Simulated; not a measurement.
**Nb wire along [111], 4 atoms a period: bands by functional and under strain**

Aim: is the Nb wire along [111], 4 atoms a period a metal or a semiconductor?

Main program and level: unnamed code; DFT PBE, plane waves, PAW; relaxation of a wire's period, in the first sound run; inputs show where later runs differ.

## Step 1: The starting structure

The cell holds 4 atoms: 4 Nb. Cell: a = 11.481 Å, b = 9.503 Å, c = 2.867 Å, α = 90.0°, β = 90.0°, γ = 90.0°. Vacuum lies along a and b. The structure's axis is c.

## Step 2: Relaxation of atoms and period

Band widths follow the bond lengths, so the wire is relaxed first. The atoms and the third cell vector are free; the box across stays fixed as vacuum. A Fermi-Dirac smearing is set since the result may be a metal. The pressure printed is a third of the stress's trace over the whole box, vacuum included; only the stress along the axis is relaxed.

Contents of input.yaml:

```yaml
crystal:
  lattice:
    - [11.481, 0.0, 0.0]
    - [0.0, 9.503, 0.0]
    - [0.0, 0.0, 2.8665440865]
  atoms:
    - { symbol: Nb, position: [0.296141451, 0.499979148, 0.0] }
    - { symbol: Nb, position: [0.500002042, 0.357781753, 0.333333333] }
    - { symbol: Nb, position: [0.500002042, 0.642176542, 0.666666667] }
    - { symbol: Nb, position: [0.703862633, 0.499979148, 0.0] }
kpoints:
  mp_grid: { grid: [1, 1, 28] }
scf:
  occupations: { method: fermi_dirac, width: 0.05 }
hamiltonian:
  xc: pbe
relax:
  cell: { fix: [a, b, alpha, beta, gamma] }
  max_steps: 60
```

Command:

```bash
> dft run input.yaml --threads 8 --pin off --max-ram 16384MiB --backend cpu --events-out ev --progress --plain --runs-dir out
```

Numbers of over 12 decimals in the logs are rounded to 6 here.

Log:

```text
Engine: dft, aarch64-unknown-linux-gnu
Pseudopotentials: kind: paw
Pseudopotential: Nb, paw, valence charge 13, recommended cutoff 420 eV (normal), Nb.paw
Functional definition: PBE
  parameter kappa = 0.804
  parameter beta = 0.066725
  exchange = pbe_x(kappa = kappa, mu = beta*pi^2/3)
  correlation = pbe_c(beta = beta)
Crystal: 4 atoms, lattice volume = 312.751 Å³
Basis set: ecut = 420 eV, 6125 PW (Γ), exchange–correlation on 160×128×40 points (8 copies of the dense FFT grid, shifted against one another)
Bands: 32, of which v1, the nominal top of the filled ones, is band 26 counted from 1 (25 counted from 0)
Symmetry: 4 space group operations
Space group: P2/m (ITA 10), of the structure as read, at distance tolerance 6.8e-5 Å
k-points: 15 of 28
Non-local potential: Nb, projectors of the file, l = 0: 3, l = 1: 2, l = 2: 2, l = 3: 1
PAW form: soft (Blöchl's): semilocal exchange-correlation on the pseudo side does not see the compensation charge
PAW one-centre angular grid: Nb, 590 points (default); XC on 64 Gauss nodes
Initial density: superposition of atomic densities (neutral atoms: chi_scale 0, normalization atom), corrected by the library's trained network
Initial wavefunctions: pseudopotential atomic-orbital guess
Functional: x = pbe(κ = 0.804, μ = 0.219515), c = pbe(β = 0.066725)
SCF iter   1: F=—  HF=-18200.333636 eV  |F-HF|=—  |Δ(HF+E_count)|=         —  Δρ=6.25e-3  dr2=3.80e-1  ethr=1.77e-3  ⟨swp⟩=6.9  Hψ=2101  notcnv=0
preconditioner: auto → LDOS  [metal: Δε(μ)=0.069 eV  Ē_g=2.204 eV  σ=0.050 eV  W_gap=0.31  n_scr=32 (ndim 8)  ℏωp=9.4 eV  f_vac=0.543  D(μ)=5.90/eV (n_scr^D=30)  β→1.0]
SCF iter   2: F=—  HF=-18200.302876 eV  |F-HF|=—  |Δ(HF+E_count)|=   3.08e-2  Δρ=4.42e-3  dr2=2.09e-1  ethr=7.31e-4  ⟨swp⟩=2.6  Hψ=840  notcnv=0
SCF iter   3: F=—  HF=-18200.291807 eV  |F-HF|=—  |Δ(HF+E_count)|=   1.11e-2  Δρ=1.00e-3  dr2=1.55e-2  ethr=4.01e-4  ⟨swp⟩=2.1  Hψ=676  notcnv=0
SCF iter   4: F=—  HF=-18200.291726 eV  |F-HF|=—  |Δ(HF+E_count)|=   8.05e-5  Δρ=4.30e-4  dr2=1.67e-3  ethr=2.98e-5  ⟨swp⟩=2.0  Hψ=620  notcnv=0
SCF iter   5: F=—  HF=-18200.291600 eV  |F-HF|=—  |Δ(HF+E_count)|=   1.26e-4  Δρ=1.32e-4  dr2=1.29e-4  ethr=3.22e-6  ⟨swp⟩=2.0  Hψ=654  notcnv=0
SCF iter   6: F=—  HF=-18200.291625 eV  |F-HF|=—  |Δ(HF+E_count)|=   2.48e-5  Δρ=5.32e-5  dr2=1.76e-5  ethr=2.47e-7  ⟨swp⟩=2.4  Hψ=826  notcnv=0
SCF iter   7: F=—  HF=-18200.291698 eV  |F-HF|=—  |Δ(HF+E_count)|=   7.31e-5  Δρ=1.64e-5  dr2=2.04e-6  ethr=3.39e-8  ⟨swp⟩=2.0  Hψ=670  notcnv=0
SCF iter   8: F=—  HF=-18200.291700 eV  |F-HF|=—  |Δ(HF+E_count)|=   1.66e-6  Δρ=7.79e-6  dr2=3.19e-7  ethr=3.93e-9  ⟨swp⟩=2.2  Hψ=650  notcnv=0
SCF iter   9: F=-18200.291700 eV  HF=-18200.291700 eV  |F-HF|=7.98e-9  |Δ(HF+E_count)|=   8.33e-8  Δρ=2.49e-6  dr2=4.53e-8  ethr=1.92e-10  ⟨swp⟩=5.1  Hψ=1827  notcnv=0
SCF 1 converged in 9 iterations: F = -18200.291700 eV  dr2 = 4.53e-8
  greatest PAW one-centre occupation: 0.998 electrons in one spin orbital (limit 2), on the Nb atom at site 2 (counted from 0), in its partial waves of l = 0
relax step   1: F+E_penalty+E_count = -18200.29169993 eV  Δ(F+E_penalty+E_count) = +0.000e0 eV  max|allowed force component| = 2.218e0 eV/Å  Δτ_max = 0.0000 Å  P = -5.210 GPa  Ω = 312.751 Å³  fix = [a, b, alpha, beta, gamma]  reactions: a -5.433, b -2.881 GPa; alpha +0.196 GPa/rad  (9 SCF iters, dr2 threshold 1.00e-7 eV, accepted)
Crystal: 4 atoms, lattice volume = 302.996 Å³
Basis set: ecut = 420 eV, 5977 PW (Γ), exchange–correlation on 160×128×40 points (8 copies of the dense FFT grid, shifted against one another)
Initial density: handed on by an earlier stage of this run
Initial wavefunctions: those handed on with the density
SCF iter   1: F=—  HF=-18201.579066 eV  |F-HF|=—  |Δ(HF+E_count)|=         —  Δρ=1.89e-2  dr2=3.27e0  ethr=3.10e-3  ⟨swp⟩=10.2  Hψ=2555  notcnv=0
preconditioner: auto → LDOS  [metal: Δε(μ)=0.043 eV  Ē_g=2.839 eV  σ=0.050 eV  W_gap=0.21  n_scr=32 (ndim 8)  ℏωp=9.5 eV  f_vac=0.574  D(μ)=7.26/eV (n_scr^D=36)  β→1.0]
SCF iter   2: F=—  HF=-18201.453113 eV  |F-HF|=—  |Δ(HF+E_count)|=   1.26e-1  Δρ=1.14e-2  dr2=1.58e0  ethr=3.10e-3  ⟨swp⟩=3.0  Hψ=887  notcnv=0
SCF iter   3: F=—  HF=-18201.304701 eV  |F-HF|=—  |Δ(HF+E_count)|=   1.48e-1  Δρ=3.36e-3  dr2=1.40e-1  ethr=3.04e-3  ⟨swp⟩=2.0  Hψ=735  notcnv=0
SCF iter   4: F=—  HF=-18201.292309 eV  |F-HF|=—  |Δ(HF+E_count)|=   1.24e-2  Δρ=1.24e-3  dr2=7.48e-3  ethr=2.69e-4  ⟨swp⟩=2.1  Hψ=806  notcnv=0  defer=2
SCF iter   5: F=—  HF=-18201.294396 eV  |F-HF|=—  |Δ(HF+E_count)|=   2.09e-3  Δρ=5.02e-4  dr2=4.75e-4  ethr=1.44e-5  ⟨swp⟩=2.0  Hψ=664  notcnv=0  defer=2
SCF iter   6: F=—  HF=-18201.295054 eV  |F-HF|=—  |Δ(HF+E_count)|=   6.58e-4  Δρ=2.01e-4  dr2=7.27e-5  ethr=9.14e-7  ⟨swp⟩=2.5  Hψ=880  notcnv=0  defer=2
SCF iter   7: F=—  HF=-18201.295213 eV  |F-HF|=—  |Δ(HF+E_count)|=   1.59e-4  Δρ=6.90e-5  dr2=1.09e-5  ethr=1.40e-7  ⟨swp⟩=2.0  Hψ=781  notcnv=0  defer=2
SCF iter   8: F=—  HF=-18201.295225 eV  |F-HF|=—  |Δ(HF+E_count)|=   1.16e-5  Δρ=1.63e-5  dr2=9.00e-7  ethr=2.10e-8  ⟨swp⟩=2.9  Hψ=977  notcnv=0  defer=2
SCF iter   9: F=-18201.295226 eV  HF=-18201.295226 eV  |F-HF|=1.07e-7  |Δ(HF+E_count)|=   8.50e-7  Δρ=6.48e-6  dr2=2.34e-7  ethr=7.69e-10  ⟨swp⟩=5.5  Hψ=1844  notcnv=0
SCF 2 converged in 9 iterations: F = -18201.295226 eV  dr2 = 2.34e-7
relax step   2: F+E_penalty+E_count = -18201.29522564 eV  Δ(F+E_penalty+E_count) = -1.004e0 eV  max|allowed force component| = 1.096e0 eV/Å  Δτ_max = 0.1995 Å  P = -0.226 GPa  Ω = 302.996 Å³  energy of the carried Pulay correction = +3.884e-4 eV  fix = [a, b, alpha, beta, gamma]  reactions: a +0.007, b +1.271 GPa; alpha -0.022 GPa/rad  (9 SCF iters, dr2 threshold 4.00e-7 eV, accepted)
Crystal: 4 atoms, lattice volume = 294.313 Å³
Basis set: ecut = 420 eV, 5813 PW (Γ), exchange–correlation on 160×128×40 points (8 copies of the dense FFT grid, shifted against one another)
iter 1 solved again at ethr=4.48e-4 eV; its pass at ethr=3.10e-3 eV (dr2=2.33e-1 eV) is discarded
SCF iter   1: F=—  HF=-18201.489676 eV  |F-HF|=—  |Δ(HF+E_count)|=         —  Δρ=1.01e-2  dr2=2.35e-1  ethr=4.48e-4  ⟨swp⟩=1.4  Hψ=3093  notcnv=0
preconditioner: auto → LDOS  [metal: Δε(μ)=0.048 eV  Ē_g=2.699 eV  σ=0.050 eV  W_gap=0.23  n_scr=32 (ndim 8)  ℏωp=9.7 eV  f_vac=0.568  D(μ)=7.30/eV (n_scr^D=40)  β→1.0]
SCF iter   2: F=—  HF=-18201.468744 eV  |F-HF|=—  |Δ(HF+E_count)|=   2.09e-2  Δρ=4.92e-3  dr2=1.75e-1  ethr=4.48e-4  ⟨swp⟩=3.1  Hψ=949  notcnv=0
SCF iter   3: F=—  HF=-18201.447178 eV  |F-HF|=—  |Δ(HF+E_count)|=   2.16e-2  Δρ=1.76e-3  dr2=3.58e-2  ethr=3.36e-4  ⟨swp⟩=3.3  Hψ=966  notcnv=0
SCF iter   4: F=—  HF=-18201.442593 eV  |F-HF|=—  |Δ(HF+E_count)|=   4.58e-3  Δρ=5.25e-4  dr2=9.87e-4  ethr=6.89e-5  ⟨swp⟩=2.0  Hψ=751  notcnv=0
SCF iter   5: F=—  HF=-18201.442533 eV  |F-HF|=—  |Δ(HF+E_count)|=   5.93e-5  Δρ=1.80e-4  dr2=1.32e-4  ethr=1.90e-6  ⟨swp⟩=2.3  Hψ=838  notcnv=0
SCF iter   6: F=—  HF=-18201.442655 eV  |F-HF|=—  |Δ(HF+E_count)|=   1.21e-4  Δρ=5.95e-5  dr2=9.39e-6  ethr=2.53e-7  ⟨swp⟩=2.1  Hψ=665  notcnv=0
SCF iter   7: F=—  HF=-18201.442663 eV  |F-HF|=—  |Δ(HF+E_count)|=   8.23e-6  Δρ=1.55e-5  dr2=1.43e-6  ethr=1.81e-8  ⟨swp⟩=2.1  Hψ=840  notcnv=0
SCF iter   8: F=-18201.442664 eV  HF=-18201.442664 eV  |F-HF|=5.45e-9  |Δ(HF+E_count)|=   7.41e-7  Δρ=6.42e-6  dr2=1.80e-7  ethr=7.69e-10  ⟨swp⟩=5.9  Hψ=1870  notcnv=0
SCF 3 converged in 8 iterations: F = -18201.442664 eV  dr2 = 1.80e-7
  greatest PAW one-centre occupation: 0.998 electrons in one spin orbital (limit 2), on the Nb atom at site 3 (counted from 0), in its partial waves of l = 0
relax step   3: F+E_penalty+E_count = -18201.44266379 eV  Δ(F+E_penalty+E_count) = -1.474e-1 eV  max|allowed force component| = 5.537e-1 eV/Å  Δτ_max = 0.1514 Å  P = -0.458 GPa  Ω = 294.313 Å³  energy of the carried Pulay correction = +7.447e-4 eV  fix = [a, b, alpha, beta, gamma]  reactions: a +0.390, b -0.031 GPa; alpha -0.884 GPa/rad  (8 SCF iters, dr2 threshold 4.00e-7 eV, accepted)
[...]
relax step   4: F+E_penalty+E_count = -18201.53587786 eV  Δ(F+E_penalty+E_count) = -9.321e-2 eV  max|allowed force component| = 1.718e-1 eV/Å  Δτ_max = 0.0647 Å  P = -0.381 GPa  Ω = 286.837 Å³  energy of the carried Pulay correction = +1.060e-3 eV  fix = [a, b, alpha, beta, gamma]  reactions: a -0.310, b -0.389 GPa; alpha -0.334 GPa/rad  (8 SCF iters, dr2 threshold 4.00e-7 eV, accepted)
[...]
relax step   5: F+E_penalty+E_count = -18201.54366203 eV  Δ(F+E_penalty+E_count) = -7.784e-3 eV  max|allowed force component| = 3.370e-2 eV/Å  Δτ_max = 0.0276 Å  P = +0.025 GPa  Ω = 285.667 Å³  energy of the carried Pulay correction = +1.110e-3 eV  fix = [a, b, alpha, beta, gamma]  reactions: a +0.010, b -0.152 GPa; alpha -0.144 GPa/rad  (7 SCF iters, dr2 threshold 4.00e-7 eV, accepted)
[...]
relax step   6: F+E_penalty+E_count = -18201.54478426 eV  Δ(F+E_penalty+E_count) = -1.122e-3 eV  max|allowed force component| = 2.633e-2 eV/Å  Δτ_max = 0.0144 Å  P = -0.015 GPa  Ω = 286.259 Å³  energy of the carried Pulay correction = +1.084e-3 eV  fix = [a, b, alpha, beta, gamma]  reactions: a -0.087, b -0.068 GPa; alpha -0.131 GPa/rad  (7 SCF iters, dr2 threshold 1.16e-7 eV, accepted)
[...]
relax step   7: F+E_penalty+E_count = -18201.54525549 eV  Δ(F+E_penalty+E_count) = -4.712e-4 eV  max|allowed force component| = 7.427e-3 eV/Å  Δτ_max = 0.0072 Å  P = -0.055 GPa  Ω = 286.687 Å³  energy of the carried Pulay correction = +1.066e-3 eV  fix = [a, b, alpha, beta, gamma]  reactions: a -0.076, b -0.104 GPa; alpha -0.095 GPa/rad  (7 SCF iters, dr2 threshold 4.33e-8 eV, accepted)
Basis set: ecut = 420 eV, 5661 PW (Γ), exchange–correlation on 160×128×36 points (8 copies of the dense FFT grid, shifted against one another)
Initial wavefunctions: pseudopotential atomic-orbital guess (no wavefunctions were taken with the density)
iter 1 solved again at ethr=6.02e-7 eV; its pass at ethr=3.10e-3 eV (dr2=3.13e-4 eV) is discarded
SCF iter   1: F=—  HF=-18201.544121 eV  |F-HF|=—  |Δ(HF+E_count)|=         —  Δρ=7.37e-5  dr2=1.96e-6  ethr=6.02e-7  ⟨swp⟩=4.2  Hψ=3519  notcnv=0
preconditioner: auto → LDOS  [metal: Δε(μ)=0.026 eV  Ē_g=2.776 eV  σ=0.050 eV  W_gap=0.13  n_scr=32 (ndim 8)  ℏωp=9.8 eV  f_vac=0.565  D(μ)=6.20/eV (n_scr^D=30)  β→1.0]
SCF iter   2: F=—  HF=-18201.544371 eV  |F-HF|=—  |Δ(HF+E_count)|=   2.50e-4  Δρ=9.63e-6  dr2=4.59e-7  ethr=3.76e-9  ⟨swp⟩=2.9  Hψ=951  notcnv=0
SCF iter   3: F=—  HF=-18201.544371 eV  |F-HF|=—  |Δ(HF+E_count)|=   3.17e-8  Δρ=5.33e-6  dr2=4.27e-7  ethr=8.82e-10  ⟨swp⟩=2.6  Hψ=996  notcnv=0
SCF iter   4: F=—  HF=-18201.544371 eV  |F-HF|=—  |Δ(HF+E_count)|=   5.62e-8  Δρ=2.25e-6  dr2=3.88e-8  ethr=8.22e-10  ⟨swp⟩=2.0  Hψ=598  notcnv=0
SCF iter   5: F=—  HF=-18201.544371 eV  |F-HF|=—  |Δ(HF+E_count)|=   7.59e-9  Δρ=5.30e-7  dr2=2.94e-9  ethr=7.46e-11  ⟨swp⟩=2.1  Hψ=663  notcnv=0
SCF iter   6: F=—  HF=-18201.544371 eV  |F-HF|=—  |Δ(HF+E_count)|=  3.38e-10  Δρ=1.58e-7  dr2=2.45e-10  ethr=5.65e-12  ⟨swp⟩=2.7  Hψ=814  notcnv=0
SCF iter   7: F=-18201.544371 eV  HF=-18201.544371 eV  |F-HF|=1.09e-11  |Δ(HF+E_count)|=  4.37e-11  Δρ=3.63e-8  dr2=1.32e-11  ethr=1.00e-12  ⟨swp⟩=4.2  Hψ=2018  notcnv=0
SCF 8 converged in 7 iterations: F = -18201.544371 eV  dr2 = 1.32e-11
relax step   8: F+E_penalty+E_count = -18201.54437074 eV  Δ(F+E_penalty+E_count) = +8.848e-4 eV  max|allowed force component| = 7.201e-3 eV/Å  Δτ_max = 0.0000 Å  P = -0.055 GPa  Ω = 286.687 Å³  fix = [a, b, alpha, beta, gamma]  reactions: a -0.075, b -0.103 GPa; alpha -0.095 GPa/rad  stress off target by 1.22e-2 GPa on what of the cell is left free  SCF on the basis re-selected at this cell (its energy is not comparable with the rows above)  (7 SCF iters)
basis re-selected at this cell: Δ(F+E_penalty+E_count) = +8.848e-4 eV, ΔP = +0.000 GPa vs the last step (what re-selecting the basis moved, of the pressure what is left beyond the Pulay correction that the steps carried, after the strain that the cell walked since its last selection, with what the two solves' SCF thresholds leave and, on support functions, any second-order correction that the steps lacked; it is no measure of the basis error at this ecutwfc). The dense FFT grid was sized anew with the basis: this SCF ran on 80×64×18 points, the steps before it on 80×64×20, so part of this shift can come from that change (see relax.cell in the input reference). [rest of the remark cut]
SCF converged after 7 iterations
Free energy (F): -18201.544371 eV
Harris-Foulkes:  -18201.544371 eV  (|F-HF|=1.09e-11)
Internal energy: -18201.491674 eV  (E = F + TS)
E sigma→0 (E₀):  -18201.518023 eV
Entropy (-TS):   -0.052696 eV (-13.174 meV/atom)
Fermi energy:    1.888617 eV
--- Per-component energies (eV) ---
  E_band       = -1111.434267
  E_kinetic    = 1580.085010
  E_local      = -15494.974014  (includes V_loc(G=0)·N_el)
  E_nonlocal   = 490.300155
  E_hartree    = 6796.083481
  E_xc         = -696.588827
  E_vxc        = -844.203802  (∫ρ·V_xc dr)
  E_paw        = -12296.680283  (= ΣΔE_a)
  E_vpaw       = -434.808901  (= ΣTr[D̂ρ^β])
  E_aug_tail   = 0.000029  (compensation charges beyond the density's cutoff)
  E_ewald      = 1420.282776
  E_smearing   = -0.052696  (= −TS)
  E_closure    = 0.000000  (closes the sum)
  Σ components = -18201.544371   (vs F -18201.544371, Δ=0.00e0)
--- Forces (eV/Å), atoms counted from 1 ---
  atom   1  Nb     0.00720134     0.00000000     0.00000000
  atom   2  Nb     0.00000000     0.00427919    -0.00256108
  atom   3  Nb     0.00000000    -0.00427919     0.00256108
  atom   4  Nb    -0.00720134     0.00000000     0.00000000
  max |Σ_I F_I| component: 8.67e-19 eV/Å
--- Stress (GPa, compression-positive) ---
       -0.074787       0.000000       0.000000
        0.000000      -0.102668       0.094900
        0.000000       0.094900       0.012229
  P = ⅓ Tr σ = -0.0551 GPa (-0.551 kbar)
--- Relaxed structure (7 steps of the walk, 7 accepted, 1 SCFs on fresh bases) ---
  F+E_penalty+E_count = -18201.54437074 eV   max|allowed force component| = 7.201e-3 eV/Å   (the final SCF, on the basis selected at the relaxed cell)
  cell:  # Å, volume = 286.6872 Å³
    - [11.481, 0.0, 0.0]
    - [0.0, 9.503, 0]
    - [0.0, 0, 2.627652]
  atoms:
    - { symbol: Nb, position: [0.314777, 0.499979, -3.0258098665680636e-19] }
    - { symbol: Nb, position: [0.5, 0.359812, 0.344510] }
    - { symbol: Nb, position: [0.5, 0.640146, 0.655490] }
    - { symbol: Nb, position: [0.685223, 0.499979, -3.0258098665680636e-19] }
```

Wall time 11 s (8 threads of Arm Neoverse V1, shared host); peak memory 0.84 GiB.

Step by step:

| step | energy less that of the first step (eV) | largest force component (eV/Å) | pressure (GPa) | volume (Å³) |
| --- | --- | --- | --- | --- |
| 1 | 0.0000 | 2.2179 | -5.21 | 312.75 |
| 2 | -1.0035 | 1.0964 | -0.23 | 303.00 |
| 3 | -1.1510 | 0.5537 | -0.46 | 294.31 |
| 4 | -1.2442 | 0.1718 | -0.38 | 286.84 |
| 5 | -1.2520 | 0.0337 | 0.02 | 285.67 |
| 6 | -1.2531 | 0.0263 | -0.02 | 286.26 |
| 7 | -1.2536 | 0.0074 | -0.06 | 286.69 |
| 8* | -1.2527 | 0.0072 | -0.06 | 286.69 |

Relaxation steps marked * repeat the geometry before them on a plane-wave basis chosen anew for their cell, so energy and pressure can jump there.

Forces are held to the 4 operations that the run works with; a distortion that breaks them can't arise in this run.

| cell as run | before | after | change |
| --- | --- | --- | --- |
| c (Å) | 2.867 | 2.628 | -8.3 % |

The atoms that moved most (Å, along periodic axes as changes of fractional coordinates times the final cell, across vacuum about the mean position):

| atom | dx | dy | dz | length |
| --- | --- | --- | --- | --- |
| Nb4 | -0.214 | 0.000 | 0.000 | 0.214 |
| Nb1 | 0.214 | 0.000 | 0.000 | 0.214 |
| Nb2 | 0.000 | 0.019 | 0.029 | 0.035 |
| Nb3 | 0.000 | -0.019 | -0.029 | 0.035 |

Final coordinates:

```cif
data_structure
_symmetry_space_group_name_H-M 'P 1'
_symmetry_Int_Tables_number 1
_cell_length_a 11.4810
_cell_length_b 9.5030
_cell_length_c 2.6277
_cell_angle_alpha 90.000
_cell_angle_beta 90.000
_cell_angle_gamma 90.000
_cell_volume 286.69
loop_
_atom_site_label
_atom_site_type_symbol
_atom_site_fract_x
_atom_site_fract_y
_atom_site_fract_z
_atom_site_occupancy
Nb1 Nb 0.31478 0.49998 0.00000 1
Nb2 Nb 0.50000 0.35981 0.34451 1
Nb3 Nb 0.50000 0.64015 0.65549 1
Nb4 Nb 0.68522 0.49998 0.00000 1
```

This step gave:

- energy at zero smearing: -18201.5180 eV
- cell length along the wire: 2.628 Å

The cell's length comes to 2.628 Å with spin left out.

(Part 1 of 3 ends here.)

[Logs are printed without paths, hosts, clocks, repeated set-up lines and the standing remarks that a program may print on its own settings, such as how far it seeks lower states.]

[Hosts, paths, dates, database ids (printed as entryN), source tags and the programs' standing remarks are cut or masked in the printed files.]
